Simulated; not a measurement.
# I(V) of Mg(0001) + 1 ML O (hollow) / vacuum / Mg(0001), part 2 of 2

Aim: the current through Mg(0001) + 1 ML O (hollow) / vacuum / Mg(0001) against voltage, with the density solved under bias.

unnamed code; plane-wave DFT, PBE, PAW files; relaxation of a short slab with its outermost layers held (the session's first sound run).

So far. Step 2 (Relaxing the junction's middle): The largest force component on a free atom ends at 0.016 eV/Å, under the tolerance of 0.03, after 10 steps.

## (3) Under bias

Bulk layers are now laid under and over the relaxed middle, so that the leads repeat exactly. The density is solved on a 7×7 mesh with one point along the slab's normal, since vacuum closes the cell; the transmission takes a finer 16×16 mesh, because tunnelling weighs small parts of the zone. The current is taken at 300 K, and the energy step of 0.036 eV resolves that Fermi function; the density is filled with the wider smearing of 0.1 eV, which the coarser mesh needs. The outer part of each lead acts as a reservoir. Both signs of the bias are run because the two electrodes differ.

This step: plane-wave DFT, PBE, PAW files; density and current solved under bias between two reservoirs (Landauer), middle relaxed in a short slab, bulk layers laid on.

System of this step: Mg(0001) + 1 ML O (hollow) / vacuum / Mg(0001). The cell holds 22 atoms: 21 Mg and 1 O. Its edges and angles: a = 3.209 Å, b = 3.209 Å, c = 69.942 Å, α = 90.0°, β = 90.0°, γ = 120.0°. It derives from Mg. Regions: left lead, 12 atoms (11 Mg and 1 O); right lead, 10 atoms (10 Mg). Vacuum lies along c.

The input, input.yaml:

```yaml
crystal:
  lattice:
    - [3.20927, 0.0, 0.0]
    - [-1.604635, 2.7793093476, 0.0]
    - [0.0, 0.0, 69.9418325101]
  atoms:
    - { symbol: Mg, position: [0.0, 0.0, 0.1000831655] }
    - { symbol: Mg, position: [0.3333333333, 0.6666666667, 0.1373307598] }
    - { symbol: Mg, position: [0.0, 0.0, 0.1745783541] }
    - { symbol: Mg, position: [0.3333333333, 0.6666666667, 0.2118259483] }
    - { symbol: Mg, position: [0.0, 0.0, 0.2490735426] }
    - { symbol: Mg, position: [0.3333333333, 0.6666666667, 0.2863211369] }
    - { symbol: Mg, position: [0.0, 0.0, 0.3235687312] }
    - { symbol: Mg, position: [0.3333333333, 0.6666666667, 0.3608163254] }
    - { symbol: Mg, position: [0.0, 0.0, 0.3980639197] }
    - { symbol: Mg, position: [0.3333333333, 0.6666666667, 0.4356849472] }
    - { symbol: Mg, position: [0.0, 0.0, 0.4725526724] }
    - { symbol: O, position: [0.3333333333, 0.6666666667, 0.4717205909] }
    - { symbol: Mg, position: [0.0, 0.0, 0.5640949093] }
    - { symbol: Mg, position: [0.3333333333, 0.6666666667, 0.6019360803] }
    - { symbol: Mg, position: [0.0, 0.0, 0.6391836746] }
    - { symbol: Mg, position: [0.3333333333, 0.6666666667, 0.6764312688] }
    - { symbol: Mg, position: [0.0, 0.0, 0.7136788631] }
    - { symbol: Mg, position: [0.3333333333, 0.6666666667, 0.7509264574] }
    - { symbol: Mg, position: [0.0, 0.0, 0.7881740517] }
    - { symbol: Mg, position: [0.3333333333, 0.6666666667, 0.8254216459] }
    - { symbol: Mg, position: [0.0, 0.0, 0.8626692402] }
    - { symbol: Mg, position: [0.3333333333, 0.6666666667, 0.8999168345] }
kpoints:
  mp_grid: { grid: [7, 7, 1] }
hamiltonian:
  xc: pbe
scf:
  occupations: { method: fermi_dirac, width: 0.1 }
  max_iter: 80
output:
  current_voltage:
    leads: [[3, 5], [17, 19]]
    bias: [0.5, -0.5, 1.0, -1.0]
    kmesh: [16, 16]
    de: 0.036
    electrode_ends: [11, 12]
  write_potential: true
  write_density: true
  volumetric_format: npy
  elf: true
```

Run with:

```sh
> dft run input.yaml --threads 8 --pin off --max-ram 14336MiB --backend cpu --events-out ev --progress --plain --runs-dir out
```

Numbers of over 12 decimals in the logs are rounded to 6 here.

What it wrote:

```text
[...]
Crystal: 22 atoms, lattice volume = 623.850 Å³
Basis set: ecut = 420 eV, 12389 PW (Γ)
Bands: 130, of which v1, the nominal top of the filled ones, is band 108 counted from 1 (107 counted from 0)
Symmetry: 6 space group operations
[...]
k-points: 8 of 49 (time reversal used)
[...]
SCF iter   1: F=—  HF=-40969.310227 eV  |F-HF|=—  |Δ(HF+E_count)|=         —  Δρ=7.28e-3  dr2=2.34e2  ethr=1.77e-3  ⟨swp⟩=10.1  Hψ=4591  notcnv=0  defer=29
[...]
SCF iter   8: F=-40968.434107 eV  HF=-40968.434107 eV  |F-HF|=1.52e-8  |Δ(HF+E_count)|=   2.31e-8  Δρ=1.17e-6  dr2=2.91e-8  ethr=4.63e-11  ⟨swp⟩=14.2  Hψ=3884  notcnv=0
SCF 1 converged in 8 iterations: F = -40968.434107 eV  dr2 = 2.91e-8
[...]
bias +0 V, iteration  1: dr2 1.72e-2 eV, mean Fermi level 3.7899 eV
bias +0 V, iteration  2: dr2 4.28e-4 eV, mean Fermi level 3.7928 eV
bias +0 V, iteration  3: dr2 6.10e-5 eV, mean Fermi level 3.7928 eV
bias +0 V, iteration  4: dr2 4.32e-6 eV, mean Fermi level 3.7932 eV
bias +0 V, iteration  5: dr2 7.16e-7 eV, mean Fermi level 3.7931 eV
bias +0 V, iteration  6: dr2 3.46e-8 eV, mean Fermi level 3.7932 eV
bias +0.5 V, iteration  1: dr2 9.03e1 eV, mean Fermi level 3.7525 eV
bias +0.5 V, iteration  2: dr2 1.53e1 eV, mean Fermi level 3.7870 eV
bias +0.5 V, iteration  3: dr2 1.79e-1 eV, mean Fermi level 3.7877 eV
bias +0.5 V, iteration  4: dr2 3.26e-3 eV, mean Fermi level 3.7895 eV
bias +0.5 V, iteration  5: dr2 2.39e-4 eV, mean Fermi level 3.7901 eV
bias +0.5 V, iteration  6: dr2 1.23e-4 eV, mean Fermi level 3.7901 eV
bias +0.5 V, iteration  7: dr2 6.64e-6 eV, mean Fermi level 3.7901 eV
bias +0.5 V, iteration  8: dr2 2.03e-7 eV, mean Fermi level 3.7902 eV
bias +0.5 V, iteration  9: dr2 8.83e-8 eV, mean Fermi level 3.7902 eV
bias -0.5 V, iteration  1: dr2 4.78e-4 eV, mean Fermi level 3.7954 eV
bias -0.5 V, iteration  2: dr2 6.79e-5 eV, mean Fermi level 3.7963 eV
bias -0.5 V, iteration  3: dr2 7.02e-6 eV, mean Fermi level 3.7969 eV
bias -0.5 V, iteration  4: dr2 4.45e-7 eV, mean Fermi level 3.7970 eV
bias -0.5 V, iteration  5: dr2 6.64e-8 eV, mean Fermi level 3.7971 eV
bias +1 V, iteration  1: dr2 1.67e-3 eV, mean Fermi level 3.7835 eV
bias +1 V, iteration  2: dr2 2.78e-4 eV, mean Fermi level 3.7837 eV
bias +1 V, iteration  3: dr2 6.74e-5 eV, mean Fermi level 3.7848 eV
bias +1 V, iteration  4: dr2 2.41e-5 eV, mean Fermi level 3.7846 eV
bias +1 V, iteration  5: dr2 6.04e-6 eV, mean Fermi level 3.7847 eV
bias +1 V, iteration  6: dr2 8.11e-7 eV, mean Fermi level 3.7848 eV
bias +1 V, iteration  7: dr2 5.24e-8 eV, mean Fermi level 3.7848 eV
bias -1 V, iteration  1: dr2 2.21e-3 eV, mean Fermi level 3.7994 eV
bias -1 V, iteration  2: dr2 4.64e-4 eV, mean Fermi level 3.7984 eV
bias -1 V, iteration  3: dr2 8.50e-5 eV, mean Fermi level 3.7986 eV
bias -1 V, iteration  4: dr2 2.29e-5 eV, mean Fermi level 3.7984 eV
bias -1 V, iteration  5: dr2 2.51e-6 eV, mean Fermi level 3.7985 eV
bias -1 V, iteration  6: dr2 1.66e-7 eV, mean Fermi level 3.7985 eV
bias -1 V, iteration  7: dr2 2.06e-8 eV, mean Fermi level 3.7985 eV
transmission: 141 of 1410 steps passed
transmission: 282 of 1410 steps passed
[...]
transmission: 1410 of 1410 steps passed
[...]
SCF converged after 8 iterations
Free energy (F): -40968.434107 eV
[...]
Internal energy: -40968.137873 eV  (E = F + TS)
E sigma→0 (E₀):  -40968.285990 eV
Entropy (-TS):   -0.296235 eV (-13.465 meV/atom)
Fermi energy:    3.791266 eV
[...]
--- Band table (eV; the first three rows and the last of 8) ---
  k-point 0: bands = [... 104 lower, 0.7527, 0.8664, 1.6565, 1.7632, 2.3514, 2.4412, 3.4528, 3.5302, ... 18 higher]
  k-point 1: bands = [... 104 lower, 1.1374, 1.2502, 2.0411, 2.1589, 2.7219, 2.8351, 3.8380, 3.9255, ... 18 higher]
  k-point 2: bands = [... 104 lower, 2.2749, 2.3446, 3.1666, 3.2517, 3.8268, 3.9173, 4.8968, 4.9828, ... 18 higher]
  k-point 7: bands = [... 104 lower, 4.0733, 4.1263, 4.1329, 4.1442, 4.1535, 4.1708, 4.2660, 4.2815, ... 18 higher]
--- Current–voltage curve ---
  leads      : [3, 5] from 7.00 to 27.84 and [17, 19] from 42.10 to 62.94 Å, reservoirs outside 20.26 and 49.68
  electrodes : end at 32.99 and 39.45 Å
  density    : 174 bands, filled at a thermal energy of 1.000e-1 eV; current at 300 K
  bias (V)   current (A)   every other point   every other energy   edges, levels   drop (V)   electrons moved   misfit (meV)   iterations
        +0      0.0000e0            0.0000e0             0.0000e0        0.0000e0     +0.000            0.00e0           36.5   6
      +0.5     2.4828e-7           2.4719e-7            2.4831e-7      7.2340e-12     +0.497           6.94e-3           36.5   9
      -0.5    -2.7082e-7          -2.6893e-7           -2.7086e-7      1.5213e-11     -0.496          -6.79e-3           38.4   5
        +1     5.1137e-7           5.1173e-7            5.1140e-7      2.4292e-12     +0.993           1.40e-2           36.7   7
        -1    -6.4448e-7          -6.4315e-7           -6.4453e-7      3.3128e-12     -0.993          -1.33e-2           41.8   7
  At 0 V the conductance is 5.1032e-7 S, 5.7213e12 S/m².
```

Run time: 3.5 min. Hardware: 8 threads of Intel Xeon Platinum 8488C (Sapphire Rapids), shared host; peak memory 4 GiB; 21 min of CPU time.

This step gave:

| Quantity | Value |
| --- | --- |
| free energy | -40968.4341 eV |
| energy at zero smearing | -40968.2860 eV |
| Fermi energy | 3.791 eV |
| conductance at 0 V | 5.72e12 S/m² |
| conductance at 0 V per cell | 0.006586 G₀ |
| current at 0.5 V | 2.48e-7 A |
| voltage drop at 0.5 V | 0.4965 V |
| current at -0.5 V | -2.71e-7 A |
| voltage drop at -0.5 V | -0.4965 V |
| current at 1 V | 5.11e-7 A |
| voltage drop at 1 V | 0.9931 V |
| current at -1 V | -6.44e-7 A |
| voltage drop at -1 V | -0.9927 V |
| cell area | 8.920 Å² |
| I/V at the lowest positive bias, per cell | 0.006409 G₀ |

Cell area 8.920 Å². Current through one cell, I against bias:

```
bias (V)  current through one cell, I (μA)
  -1.000                            -0.644
  -0.500                            -0.271
   0.000                                 0
   0.500                             0.248
   1.000                             0.511
```

Curves for up to five of the biases; the window between the two Fermi levels is ±V/2. Table of transmission per spin, zone mean by energy, zero at the mean Fermi level; read off at these points:

```
energy (eV)      0 V    0.5 V   -0.5 V      1 V     -1 V
     -0.792        -        -        -   4.8e-4   7.5e-4
     -0.720        -        -        -   5.9e-4   6.6e-4
     -0.648        -        -        -   7.7e-4   8.8e-4
     -0.612        -        -        -   8.5e-4   8.8e-4
     -0.540        -  0.00169  0.00160  0.00125  0.00130
     -0.468        -  0.00203  0.00198  0.00168  0.00181
     -0.396        -  0.00247  0.00246  0.00196  0.00212
     -0.360        -  0.00269  0.00268  0.00209  0.00229
     -0.288  0.00346  0.00316  0.00320  0.00264  0.00280
     -0.216  0.00406  0.00367  0.00381  0.00322  0.00352
     -0.144  0.00477  0.00433  0.00454  0.00390  0.00436
     -0.108  0.00517  0.00478  0.00503  0.00422  0.00476
     -0.036  0.00605  0.00561  0.00602  0.00494  0.00577
      0.000  0.00654  0.00607  0.00654  0.00533  0.00633
      0.036  0.00709  0.00656  0.00713  0.00575  0.00693
      0.108  0.00835  0.00772  0.00851  0.00683  0.00835
      0.144  0.00905  0.00837  0.00930  0.00754  0.00931
      0.216   0.0107  0.00979   0.0111  0.00884   0.0112
      0.288   0.0126   0.0115   0.0132   0.0104   0.0134
      0.360        -   0.0137   0.0158   0.0122   0.0163
      0.396        -   0.0148   0.0173   0.0133   0.0179
      0.468        -   0.0176   0.0207   0.0156   0.0215
      0.540        -   0.0208   0.0248   0.0184   0.0258
      0.612        -        -        -   0.0217   0.0311
      0.648        -        -        -   0.0236   0.0340
      0.720        -        -        -   0.0279   0.0404
      0.792        -        -        -   0.0328   0.0480
```

The open channels of the leads at 0 V, zone mean by energy, zero at the Fermi level:

```csv
energy (eV),channels left,channels right
-0.288,0.848,0.848
-0.252,0.824,0.824
-0.216,0.871,0.871
-0.180,0.895,0.895
-0.144,0.941,0.941
-0.108,0.941,0.941
-0.072,0.941,0.941
-0.036,0.941,0.941
0.000,0.918,0.918
0.036,1.06,1.06
0.072,1.06,1.06
0.108,0.965,0.965
0.144,0.941,0.941
0.180,1.08,1.08
0.216,1.01,1.01
0.252,1.01,1.01
0.288,0.965,0.965
```

The Hartree potential energy less that at 0 V, planar mean by z:

| z (Å) | 0.5 V (eV) | -0.5 V (eV) | 1 V (eV) | -1 V (eV) |
| --- | --- | --- | --- | --- |
| 0.0 | -0.0126 | -0.00325 | -0.0180 | -7.5e-4 |
| 2.5 | 0.115 | -0.129 | 0.234 | -0.251 |
| 5.0 | 0.231 | -0.238 | 0.462 | -0.474 |
| 7.5 | 0.246 | -0.245 | 0.491 | -0.492 |
| 10.0 | 0.247 | -0.245 | 0.491 | -0.491 |
| 12.5 | 0.247 | -0.247 | 0.491 | -0.497 |
| 15.0 | 0.247 | -0.246 | 0.491 | -0.494 |
| 17.5 | 0.247 | -0.241 | 0.491 | -0.485 |
| 20.0 | 0.247 | -0.242 | 0.491 | -0.486 |
| 22.5 | 0.247 | -0.245 | 0.491 | -0.493 |
| 25.0 | 0.246 | -0.245 | 0.489 | -0.493 |
| 27.5 | 0.245 | -0.245 | 0.488 | -0.491 |
| 30.0 | 0.244 | -0.243 | 0.486 | -0.489 |
| 32.5 | 0.215 | -0.210 | 0.431 | -0.414 |
| 35.0 | 0.0954 | -0.0769 | 0.206 | -0.131 |
| 37.5 | -0.220 | 0.227 | -0.434 | 0.460 |
| 40.0 | -0.250 | 0.251 | -0.503 | 0.500 |
| 42.5 | -0.251 | 0.252 | -0.505 | 0.501 |
| 45.0 | -0.252 | 0.253 | -0.507 | 0.502 |
| 47.5 | -0.252 | 0.253 | -0.507 | 0.504 |
| 50.0 | -0.249 | 0.254 | -0.500 | 0.504 |
| 52.5 | -0.248 | 0.253 | -0.500 | 0.504 |
| 55.0 | -0.253 | 0.254 | -0.509 | 0.505 |
| 57.5 | -0.255 | 0.254 | -0.512 | 0.505 |
| 60.0 | -0.253 | 0.254 | -0.505 | 0.505 |
| 62.5 | -0.252 | 0.254 | -0.506 | 0.505 |
| 65.0 | -0.246 | 0.237 | -0.488 | 0.473 |
| 67.5 | -0.137 | 0.120 | -0.264 | 0.244 |

ELF in the ca plane at fractional y = 0.667, with atoms of Mg and O within 0.2 Å of it. It is the smooth field of the valence electrons, not physical close to the nuclei.

Values, 5 rows by 16 columns, each cell a mean:
```
0.48 0.51 0.53 0.30 0.08 0.39 0.56 0.58 0.14 0.06 0.06 0.02 0.01 0.13 0.46 0.17
0.48 0.24 0.36 0.40 0.19 0.44 0.31 0.29 0.21 0.36 0.26 0.05 0.01 0.13 0.48 0.32
0.38 0.28 0.21 0.58 0.63 0.47 0.22 0.21 0.44 0.75 0.60 0.11 0.01 0.13 0.52 0.70
0.36 0.32 0.23 0.59 0.68 0.46 0.25 0.25 0.49 0.65 0.62 0.13 0.01 0.13 0.52 0.74
0.46 0.15 0.25 0.48 0.36 0.47 0.18 0.16 0.31 0.63 0.44 0.08 0.01 0.13 0.50 0.48
```
Columns run along c (16.0 Å, from fractional 0.34 to 0.57 of the cell), rows up along a (3.2 Å). Atoms in or near the plane, at fractional coordinates: Mg at (0.36, 0.33), Mg at (0.44, 0.33), O at (0.47, 0.33).

Electrostatic potential energy in the ca plane at fractional y = 0.667, with atoms of Mg and O within 0.2 Å of it. With pseudopotentials it is smooth inside the atoms' cores, unlike the true potential.

Ten even steps from '0' (-47 eV) to '9' (7 eV), each cell a mean:
```
99999999998888999999999988889999999999999988
99999999998888999999999988888999999999999988
99988889999889999988899998899999999999999998
99864478999999998754689996689999999999999999
99720048999999998400279961149999999999999999
99720048999999998400179961049999999999999999
99853368999999998732589985479999999999999999
99988889999889999888899998899999999999999998
```
Columns run along c (16.0 Å, from fractional 0.34 to 0.57 of the cell; values clipped at the 3rd and 97th percentile), rows up along a (3.2 Å). Atoms in or near the plane, at fractional coordinates: Mg at (0.36, 0.33), Mg at (0.44, 0.33), O at (0.47, 0.33).

Valence density in the ca plane at fractional y = 0.667, with atoms of Mg and O within 0.2 Å of it. It is the smooth field of the valence electrons, not physical close to the nuclei.

Ten steps, logarithmic in the rise over the least value, from '0' (0 e/Å³) to '9' (19 e/Å³), each cell a mean:
```
00000000000110000000000001110000000000000001
00000000000110000000000001100000000000000001
00001100000000000011000012210000000000000000
00125410000000000145300134531000000000000000
00169841000000001489711246752100000000000000
00169941000000001499711257753100000000000000
00136520000000000256310135542000000000000000
00011100000000000011100112221000000000000000
```
Columns run along c (16.0 Å, from fractional 0.34 to 0.57 of the cell), rows up along a (3.2 Å). Atoms in or near the plane, at fractional coordinates: Mg at (0.36, 0.33), Mg at (0.44, 0.33), O at (0.47, 0.33).

The biased cycles converged, and the potential of a lead differs from one period to the next by at most 42 meV, within some hundredths of an eV as wanted.

By hand: at 1 V the transmission averages 0.00649 per spin between −V/2 and V/2, so I ≈ G0 T V = 7.748×10⁻⁵ S × 0.00649 × 1 V = 5.0e-7 A, against 5.1e-7 A from the program's sum.

## (4) Differences of the sweep

This step: plane-wave DFT, PBE, PAW files; density and current solved under bias between two reservoirs (Landauer), differences of the sweep.

dI/dV by differences against bias:

```csv
bias (V),dI/dV by differences (G0 a cell)
-0.750,0.00965
-0.250,0.00699
0.250,0.00641
0.750,0.00679
```

Rectification, by row:

```csv
|V| (V),I(+V) / |I(-V)|
0.5,0.9168
1,0.7935
```

## (5) What came out

```yaml
conductance_at_0_v: 5.7e12 S/m²
current_density_at_minus_1_v: -7.23e12 A/m²
current_density_at_minus_0p5_v: -3.04e12 A/m²
current_density_at_0p5_v: 2.78e12 A/m²
current_density_at_1_v: 5.73e12 A/m²
voltage_drop_at_1_v: 0.993 V
```

The junction passes 5.7e12 A/m² at 1 V and has a conductance of 5.7e12 S/m² at 0 V. With 0.0066 G0 per surface cell the junction is in the tunnelling regime. 99.3 % of the bias falls between the cuts in the two leads at 1 V, the rest at the reservoirs. From 0.5 to 1 V in size, I/V changes by a factor of 1.0 on the positive branch (near linear) and 1.2 on the negative one (superlinear). At ±1 V the current is 1.3 times larger when the upper lead has the higher Fermi level, and the half mesh gives the same sense (1.3). On every other k-point the current differs by up to 0.69 % (at -0.5 V), a sign, though no proof, that the mesh serves. After relaxation the O layer stands -0.058 Å over the lower face and 6.5 Å under the upper one. A full monolayer in a 1×1 cell is an idealisation; many of these adsorbates order at lower coverage.

[Logs are printed without paths, hosts, clocks, repeated set-up lines and the standing remarks that a program may print on its own settings, such as how far it seeks lower states.]

[Hosts, paths, dates, database ids (printed as entryN), source tags and the programs' standing remarks are cut or masked in the printed files.]
